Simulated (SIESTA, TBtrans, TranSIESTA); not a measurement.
# Ga chain with one bond drawn out by 1.4 Å: electron transport

Wanted: T(E) and the current-voltage curve of Ga chain with one bond drawn out by 1.4 Å. The current runs along the third cell vector; the first and last atoms are layers of the leads.

Program: SIESTA 5.4.2, TranSIESTA 5.4.2 and TBtrans 5.4.2. Level of theory: PBEsol, numerical atomic orbitals (DZP), PseudoDojo norm-conserving files converted to PSML; Green functions with half-infinite leads, in the first sound run; inputs show where later runs differ. Results are calculated unless marked as measured.

**1. The structure**

The cell holds 10 atoms: 10 Ga. Its edges and angles: a = 9.000 Å, b = 9.000 Å, c = 26.900 Å, α = 90.0°, β = 90.0°, γ = 90.0°. Regions: left electrode layer, 3 atoms (3 Ga); scattering region, 4 atoms (4 Ga); right electrode layer, 3 atoms (3 Ga). Vacuum lies along a and b. The structure's axis is c.

As a file:

```
Ga
1.0
     9.00000    0.00000    0.00000
     0.00000    9.00000    0.00000
     0.00000    0.00000   26.90000
Ga
10
Direct
  0.50000 0.50000 0.04740
  0.50000 0.50000 0.14219
  0.50000 0.50000 0.23699
  0.50000 0.50000 0.33178
  0.50000 0.50000 0.42658
  0.50000 0.50000 0.57342
  0.50000 0.50000 0.66822
  0.50000 0.50000 0.76301
  0.50000 0.50000 0.85781
  0.50000 0.50000 0.95260
```

**2. One principal layer of the lead**

First the electrode alone: a periodic run of one principal layer, saved for the self-energies. Its Fermi level is the reference for all that follows.

Contents of ELEC.fdf:

```
SystemLabel ELEC
NumberOfAtoms 3
NumberOfSpecies 1
%block ChemicalSpeciesLabel
  1 31 Ga
%endblock ChemicalSpeciesLabel
LatticeConstant 1.0 Ang
%block LatticeVectors
  9.000000 0.000000 0.000000
  0.000000 9.000000 0.000000
  0.000000 0.000000 7.650000
%endblock LatticeVectors
AtomicCoordinatesFormat Ang
%block AtomicCoordinatesAndAtomicSpecies
  4.500000 4.500000 1.275000 1
  4.500000 4.500000 3.825000 1
  4.500000 4.500000 6.375000 1
%endblock AtomicCoordinatesAndAtomicSpecies
XC.Functional GGA
XC.Authors PBEsol
PAO.BasisSize DZP
PAO.EnergyShift 0.01 Ry
PAO.SplitNorm 0.15
Mesh.Cutoff 250 Ry
ElectronicTemperature 300 K
Spin non-polarized
MaxSCFIterations 200
SCF.MustConverge true
SCF.DM.Tolerance 0.0001
SCF.H.Tolerance 0.001 eV
SCF.Mixer.Method Pulay
SCF.Mixer.Weight 0.1
SCF.Mixer.History 10
WriteMullikenPop 1
%block kgrid.MonkhorstPack
  1 0 0 0.0
  0 1 0 0.0
  0 0 40 0.0
%endblock kgrid.MonkhorstPack
Diag.ParallelOverK true
TS.HS.Save true
TS.DE.Save true
```

On the command line:

```console
$ OMP_NUM_THREADS=1 mpirun -n 2 siesta ELEC.fdf > main.lead.out
```

The program printed:

```text
[set-up: chosen lines alone; mixer, timer, moment and ruler lines and repeats of a warning are left out throughout]
                           *  WELCOME TO SIESTA  *
reinit: Reading from file ELEC.fdf
reinit: System Label: ELEC
Semicore shell(s) with 10 electrons included in the valence for Ga
%block PAO.Basis                 # Define Basis set
# WARNING: This information might be incomplete!
Ga                    4                    # Species label, number of l-shells
 n=4   0   2                         # n, l, Nzeta
   5.738      4.126
   1.000      1.000
 n=4   1   2                         # n, l, Nzeta
   7.890      5.801
   1.000      1.000
 n=3   2   1                         # n, l, Nzeta
   3.094
   1.000
 n=4   2   1                         # n, l, Nzeta
   7.890
   1.000
%endblock PAO.Basis
siesta: System type = chain
initatomlists: Number of atoms, orbitals, and projectors:      3    54    54
redata: Spin configuration                          = none
redata: Mesh Cutoff                                 =   250.0000 Ry
redata: Max. number of SCF Iter                     =      200
Total number of electrons:    39.000000
siesta: k-grid: Number of k-points = 21
Attempting to read DM from file... Failed...
InitMesh: MESH = 90 x 90 x 80 = 648000
InitMesh: Mesh cutoff (required, used) =   250.000   276.377 Ry
[...]
iscf     Eharris(eV)        E_KS(eV)     FreeEng(eV)     dDmax    Ef(eV) dHmax(eV)
   scf:    1    -6226.414959    -6224.304994    -6224.317313  0.975825 -3.331738  2.491761
   scf:    2    -6224.362162    -6224.333962    -6224.346102  0.011546 -3.392731  2.135920
   scf:    3    -6224.456087    -6224.401619    -6224.413642  0.048963 -3.710543  0.280181
   scf:    4    -6224.398545    -6224.400657    -6224.413404  0.015806 -3.789191  0.279222
   scf:    5    -6224.405187    -6224.403239    -6224.415163  0.008380 -3.707924  0.012121
   scf:    6    -6224.403250    -6224.403244    -6224.415163  0.000329 -3.707134  0.015810
   scf:    7    -6224.403157    -6224.403201    -6224.415170  0.000286 -3.710886  0.003760
   scf:    8    -6224.403173    -6224.403187    -6224.415171  0.000085 -3.711933  0.000198
SCF Convergence by DM+H criterion
max |DM_out - DM_in|         :     0.0000848323
max |H_out - H_in|      (eV) :     0.0001981879
SCF cycle converged after 8 iterations
[...]
siesta: E_KS(eV) =            -6224.4032
[...]
Max    0.000210    constrained
[...]
siesta: Final energy (eV):
siesta:  Band Struct. =    -610.691861
siesta:       Kinetic =    5134.829411
siesta:       Hartree =    4595.739177
siesta:         Edftu =       0.000000
siesta:       Eso     =       0.000000
siesta:    Ext. field =       0.000000
siesta:         Exch. =   -1591.852216
siesta:         Corr. =     -94.517796
siesta:     Bulk bias =       0.000000
siesta:   Exch.-corr. =   -1686.370013
siesta:  Ion-electron =  -13847.622061
siesta:       Ion-ion =    -420.979701
siesta:       Ekinion =       0.000000
siesta: D3 dispersion =       0.000000
siesta:         Total =   -6224.403187
siesta:         Fermi =      -3.711933
[...]
WARNING: BASIS_ENTHALPY and BASIS_HARRIS_ENTHALPY files are deprecated. They will be removed in future releases.
[...]
Mulliken Atomic Populations:
Atom #   charge [q] valence [e]  Species
     1    -0.000001   13.000001  Ga
     2     0.000003   12.999997  Ga
     3    -0.000001   13.000001  Ga
--------------------
 Total     0.000000
[...]
Job completed
Job completed
```

Run time: 5.1 s. Hardware: 2 MPI ranks of Arm Neoverse V2, shared host; peak memory 0.41 GiB.

Numbers from this step:

```
free energy                                    : -6224.4152 eV
Fermi energy                                   : -3.712 eV
orbitals                                       : 54
largest coupling past the next principal layer : 9.33e-13 eV
```

SIESTA lists orbital radii in bohr. The longest on the lead's atoms, 7.89 bohr, is 4.18 Å, so two such orbitals overlap up to 8.35 Å; the nearest atoms of layers two apart are 10.20 Å apart. The projectors of the pseudopotentials let the Hamiltonian reach a little farther than the overlap.

The open system couples each principal layer to its neighbours alone. The stored Hamiltonian's elements past the next layer are 9.3e-13 eV at most, small enough to leave out.

**3. Self-consistent junction, 0 V**

This step: PBEsol, numerical atomic orbitals (DZP), PseudoDojo norm-conserving files converted to PSML; open system by non-equilibrium Green functions (TranSIESTA 5.4.2).

The scattering region is made self-consistent with the leads attached; the density comes from a contour in the complex plane, and the charge is free to flow in or out.

Contents of DEV.fdf:

```
SystemLabel DEV
NumberOfAtoms 10
NumberOfSpecies 1
%block ChemicalSpeciesLabel
  1 31 Ga
%endblock ChemicalSpeciesLabel
LatticeConstant 1.0 Ang
%block LatticeVectors
  9.000000 0.000000 0.000000
  0.000000 9.000000 0.000000
  0.000000 0.000000 26.900000
%endblock LatticeVectors
AtomicCoordinatesFormat Ang
%block AtomicCoordinatesAndAtomicSpecies
  4.500000 4.500000 1.275000 1
  4.500000 4.500000 3.825000 1
  4.500000 4.500000 6.375000 1
  4.500000 4.500000 8.925000 1
  4.500000 4.500000 11.475000 1
  4.500000 4.500000 15.425000 1
  4.500000 4.500000 17.975000 1
  4.500000 4.500000 20.525000 1
  4.500000 4.500000 23.075000 1
  4.500000 4.500000 25.625000 1
%endblock AtomicCoordinatesAndAtomicSpecies
XC.Functional GGA
XC.Authors PBEsol
PAO.BasisSize DZP
PAO.EnergyShift 0.01 Ry
PAO.SplitNorm 0.15
Mesh.Cutoff 250 Ry
ElectronicTemperature 300 K
Spin non-polarized
MaxSCFIterations 200
SCF.MustConverge true
SCF.DM.Tolerance 0.002
SCF.H.Tolerance 0.03 eV
TS.SCF.DM.Tolerance 0.0001
TS.SCF.H.Tolerance 2.205e-04 Ry
SCF.Mixer.Method Pulay
SCF.Mixer.Weight 0.1
SCF.Mixer.History 10
WriteMullikenPop 1
%block kgrid.MonkhorstPack
  1 0 0 0.0
  0 1 0 0.0
  0 0 6 0.0
%endblock kgrid.MonkhorstPack
%block TS.Elecs
  Left
  Right
%endblock TS.Elecs
%block TS.Elec.Left
  HS ELEC.TSHS
  DM-init bulk
  chemical-potential Left
  semi-inf-direction -A3
  electrode-position 1
  bulk true
  Eta 0.0001 eV
  Out-of-core true
  tbt.Out-of-core false
%endblock TS.Elec.Left
%block TS.Elec.Right
  HS ELEC.TSHS
  DM-init bulk
  chemical-potential Right
  semi-inf-direction +A3
  electrode-position end -1
  bulk true
  Eta 0.0001 eV
  Out-of-core true
  tbt.Out-of-core false
%endblock TS.Elec.Right
%block TS.ChemPots
  Left
  Right
%endblock TS.ChemPots
%block TS.ChemPot.Left
  mu V/2
  contour.eq
    begin
      C-Left
      T-Left
    end
%endblock TS.ChemPot.Left
%block TS.Contour.C-Left
  part circle
  from -40.0 eV + V/2 to -10 kT + V/2
  points 25
  method g-legendre
%endblock TS.Contour.C-Left
%block TS.Contour.T-Left
  part tail
  from prev to inf
  points 10
  method g-fermi
%endblock TS.Contour.T-Left
%block TS.ChemPot.Right
  mu -V/2
  contour.eq
    begin
      C-Right
      T-Right
    end
%endblock TS.ChemPot.Right
%block TS.Contour.C-Right
  part circle
  from -40.0 eV - V/2 to -10 kT - V/2
  points 25
  method g-legendre
%endblock TS.Contour.C-Right
%block TS.Contour.T-Right
  part tail
  from prev to inf
  points 10
  method g-fermi
%endblock TS.Contour.T-Right
TS.Elecs.Neglect.Principal true
TS.Contours.Eq.Pole 2.5 eV
%block TS.Contours.nEq
  neq
%endblock TS.Contours.nEq
%block TS.Contour.nEq.neq
  part line
  from -|V|/2 - 5 kT to |V|/2 + 5 kT
  delta 0.02 eV
  method mid-rule
%endblock TS.Contour.nEq.neq
SaveElectrostaticPotential true
DM.UseSaveDM true
SolutionMethod transiesta
TS.Voltage 0 eV
TS.SCF.dQ.Converge false
TS.Contours.nEq.Eta 0.005 eV
```

On the command line:

```console
$ OMP_NUM_THREADS=1 mpirun -n 2 siesta DEV.fdf > main.scf0.out
```

The program printed:

```text
[set-up: chosen lines alone; mixer, timer, moment and ruler lines and repeats of a warning are left out throughout]
                           *  WELCOME TO SIESTA  *
reinit: Reading from file DEV.fdf
reinit: System Label: DEV
Semicore shell(s) with 10 electrons included in the valence for Ga
# WARNING: This information might be incomplete!
siesta: System type = chain
initatomlists: Number of atoms, orbitals, and projectors:     10   180   180
redata: Spin configuration                          = none
redata: Mesh Cutoff                                 =   250.0000 Ry
redata: Max. number of SCF Iter                     =      200
Total number of electrons:   130.000000
siesta: k-grid: Number of k-points = 4
ts: Voltage                                         =    0.0000 Volts
ts: Electronic temperature                          =  300.000000 K
ts: Solution method                                 =    BTD
ts:           >> Electrodes <<
ts: >> Left
ts:   Semi-infinite direction for electrode         = negative wrt. E3
ts:   Chemical shift                                =    0.000000 eV
ts:   Electronic temperature                        =  300.000000 K
ts:   Bulk H, S in electrode region                 =    T
ts: >> Right
ts:   Semi-infinite direction for electrode         = positive wrt. E3
ts:   Chemical shift                                =    0.000000 eV
ts:   Electronic temperature                        =  300.000000 K
ts:   Bulk H, S in electrode region                 =    T
ts:            >> Residual contour <<
ts:    Number of poles                              =   16
ts:          >> Equilibrium contour <<
 Left principal cell is extending out with 64 elements:
    Atom 3 connects with atom 1
    Orbital 52 connects with orbital 16
    Hamiltonian value: |H(52,124)|@R=2 =  0.933E-12 eV
    Overlap          :  S(52,124)|@R=2 =   0.00
 Right principal cell is extending out with 64 elements:
    Atom 1 connects with atom 3
    Orbital 16 connects with orbital 52
    Hamiltonian value: |H(16,214)|@R=-2 =  0.933E-12 eV
    Overlap          :  S(16,214)|@R=-2 =   0.00
Attempting to read DM, EDM from TSDE file... Failed...
Attempting to read DM from file... Failed...
transiesta: Initialization run using siesta
InitMesh: MESH = 90 x 90 x 256 = 2073600
InitMesh: Mesh cutoff (required, used) =   250.000   250.310 Ry
[...]
iscf     Eharris(eV)        E_KS(eV)     FreeEng(eV)     dDmax    Ef(eV) dHmax(eV)
   scf:    1   -20745.545972   -20743.952671   -20743.961400  1.035288 -3.239646 10.361969
   scf:    2   -20669.210605   -20724.772744   -20724.782980  0.251788 -3.534033 20.844924
   scf:    3   -20734.227585   -20745.805431   -20745.844299  0.222698 -3.266314  7.690538
   scf:    4   -20745.801977   -20745.813712   -20745.850911  0.011840 -3.319367  7.621981
   scf:    5   -20747.418240   -20747.179271   -20747.225737  0.066673 -3.667175  1.284637
   scf:    6   -20747.023699   -20747.170014   -20747.214313  0.027060 -3.773876  0.865071
   scf:    7   -20747.180107   -20747.223959   -20747.273059  0.018727 -3.779506  0.474615
   scf:    8   -20746.748587   -20747.092114   -20747.134991  0.024309 -3.733521  2.114267
   scf:    9   -20747.228804   -20747.235801   -20747.281153  0.020367 -3.766674  0.142240
   scf:   10   -20747.235921   -20747.235884   -20747.281359  0.000486 -3.766661  0.134308
   scf:   11   -20747.235486   -20747.236426   -20747.282222  0.002240 -3.762794  0.067148
   scf:   12   -20747.236256   -20747.236374   -20747.282194  0.000641 -3.760416  0.071481
   scf:   13   -20747.236397   -20747.236387   -20747.282169  0.000125 -3.760291  0.080086
   scf:   14   -20747.236824   -20747.236717   -20747.282394  0.000738 -3.761722  0.007068
SCF Convergence by DM+H criterion
max |DM_out - DM_in|         :     0.0007383878
max |H_out - H_in|      (eV) :     0.0070681062
SCF cycle converged after 14 iterations
[...]
*  WELCOME TO TRANSIESTA  *
[...]
transiesta: Initializing bulk DM in electrodes.
[...]
transiesta: Charge distribution, target =    130.00000
Total charge                  [Q]  :    129.93758
Device                        [D]  :     51.13337
Left                          [E1] :    38.17790
Left                 / device [C1] :     0.81315
Right                         [E2] :    38.17790
Right                / device [C2] :     0.81316
Other                         [O]  :      0.82210
Excess charge                [dQ]  : -6.24154E-02
ts-q:         D        E1        C1        E2        C2         dQ
ts-q:    51.117    38.178     0.708    38.178     0.707 -0.290E+00
[...]
iscf     Eharris(eV)        E_KS(eV)     FreeEng(eV)     dDmax    Ef(eV) dHmax(eV)
ts-scf:    1   -24761.513936   -24764.698965   -24764.698965  0.136795 -3.761722  1.644038
ts-q:    51.367    38.178     0.876    38.178     0.880  0.301E+00
ts-scf:    2   -24772.967102   -24769.123677   -24769.123677  0.149129 -3.761722  1.499326
ts-q:    50.841    38.178     0.801    38.178     0.797 -0.384E+00
ts-scf:    3   -24761.663402   -24765.876275   -24765.876275  0.048904 -3.761722  1.828310
ts-q:    51.154    38.178     0.834    38.178     0.833 -0.127E-02
ts-scf:    4   -24769.326749   -24767.634620   -24767.634620  0.026690 -3.761722  0.188625
ts-q:    51.156    38.178     0.829    38.178     0.838  0.193E-03
ts-scf:    5   -24767.633498   -24767.635275   -24767.635275  0.003859 -3.761722  0.274058
ts-q:    51.162    38.178     0.833    38.178     0.833  0.639E-02
ts-scf:    6   -24767.695792   -24767.666145   -24767.666145  0.004129 -3.761722  0.112177
ts-q:    51.137    38.178     0.843    38.178     0.843  0.650E-03
ts-scf:    7   -24767.897925   -24767.784734   -24767.784734  0.009684 -3.761722  0.181908
ts-q:    51.152    38.178     0.835    38.178     0.835 -0.429E-03
ts-scf:    8   -24767.510652   -24767.648662   -24767.648662  0.009136 -3.761722  0.026708
ts-q:    51.157    38.178     0.828    38.178     0.828 -0.969E-02
ts-scf:    9   -24767.361476   -24767.506316   -24767.506316  0.007811 -3.761722  0.072046
ts-q:    51.153    38.178     0.834    38.178     0.834 -0.170E-02
ts-scf:   10   -24767.752274   -24767.628934   -24767.628934  0.006244 -3.761722  0.009259
ts-q:    51.149    38.178     0.832    38.178     0.832 -0.819E-02
ts-scf:   11   -24767.543402   -24767.586779   -24767.586779  0.001181 -3.761722  0.021801
ts-q:    51.153    38.178     0.833    38.178     0.833 -0.334E-02
ts-scf:   12   -24767.637749   -24767.611848   -24767.611848  0.000534 -3.761722  0.002340
ts-q:    51.152    38.178     0.833    38.178     0.833 -0.350E-02
ts-scf:   13   -24767.609184   -24767.610530   -24767.610530  0.000055 -3.761722  0.002592
SCF Convergence by DM+H criterion
max |DM_out - DM_in|         :     0.0000547169
max |H_out - H_in|      (eV) :     0.0025916146
     Q(TS) - Q(dev)          :    -0.0034997206
SCF cycle converged after 13 iterations
[...]
siesta: E_KS(eV) =           -20747.0926
[...]
Max    0.609874    constrained
[...]
Max    0.609874    constrained
[...]
transiesta: Charge distribution, target =    130.00000
Total charge                  [Q]  :    129.99650
Device                        [D]  :     51.15246
Left                          [E1] :    38.17790
Left                 / device [C1] :     0.83307
Right                         [E2] :    38.17790
Right                / device [C2] :     0.83307
Other                         [O]  :      0.82210
Excess charge                [dQ]  : -3.49972E-03
[...]
siesta: Final energy (eV):
siesta:  Band Struct. =   -2045.841859
siesta:       Kinetic =   17119.290714
siesta:       Hartree =   15175.851102
siesta:         Edftu =       0.000000
siesta:       Eso     =       0.000000
siesta:    Ext. field =       0.000000
siesta:         Exch. =   -5305.868136
siesta:         Corr. =    -314.702329
siesta:     Bulk bias =       0.000000
siesta:   Exch.-corr. =   -5620.570465
siesta:  Ion-electron =  -45886.601870
siesta:       Ion-ion =   -1535.062111
siesta:       Ekinion =       0.000000
siesta: D3 dispersion =       0.000000
siesta:         Total =  -20747.092630
ts:         E-dN  =       0.000000
ts:     Band Stru =    -827.784674
ts:       Kinetic =    6852.953974
ts:      Ion-elec =  -39640.783029
ts:         Total =  -24767.610530
siesta:         Fermi =      -3.761722
siesta: Atomic forces (eV/Ang):
siesta:      1    0.000000   -0.000000    0.001515
siesta:      2    0.000000    0.000000    0.064112
siesta:      3    0.000000    0.000000    0.053202
siesta:      4    0.000000    0.000000   -0.609871
siesta:      5   -0.000000    0.000000    0.331162
siesta:      6    0.000000    0.000000   -0.331149
siesta:      7   -0.000000    0.000000    0.609874
siesta:      8    0.000000    0.000000   -0.053206
siesta:      9    0.000000    0.000000   -0.064118
siesta:     10    0.000000    0.000000   -0.001520
siesta: ----------------------------------------
siesta:    Tot    0.000000    0.000000    0.000000
[...]
WARNING: BASIS_ENTHALPY and BASIS_HARRIS_ENTHALPY files are deprecated. They will be removed in future releases.
[...]
Mulliken Atomic Populations:
Atom #   charge [q] valence [e]  Species
     1    -0.000002   13.000002  Ga
     2    -0.001299   13.001299  Ga
     3    -0.004184   13.004184  Ga
     4    -0.071337   13.071337  Ga
     5     0.078570   12.921430  Ga
     6     0.078571   12.921429  Ga
     7    -0.071335   13.071335  Ga
     8    -0.004183   13.004183  Ga
     9    -0.001299   13.001299  Ga
    10    -0.000002   13.000002  Ga
--------------------
 Total     0.003500
[...]
dhscf: Vacuum level (max, mean) =   -0.013192   -0.131131 eV
[...]
Job completed
Job completed
```

It took 35 s on 2 MPI ranks; peak memory 0.68 GiB.

This step gave:

| Property | Result |
| --- | --- |
| orbitals | 180 |
| excess charge of the open region | -0.0035 e |

The open region is not held to a fixed charge; it ends 0.0035 electron under neutrality, which is small.

(Continued in part 2 of 5.)

[Logs are printed without paths, hosts, clocks, repeated set-up lines and the standing remarks that a program may print on its own settings, such as how far it seeks lower states.]

[Hosts, paths, dates, database ids (printed as entryN), source tags and the programs' standing remarks are cut or masked in the printed files.]

[The hand estimate by Mott's formula is printed only where it lies within 25 % of the full integral.]
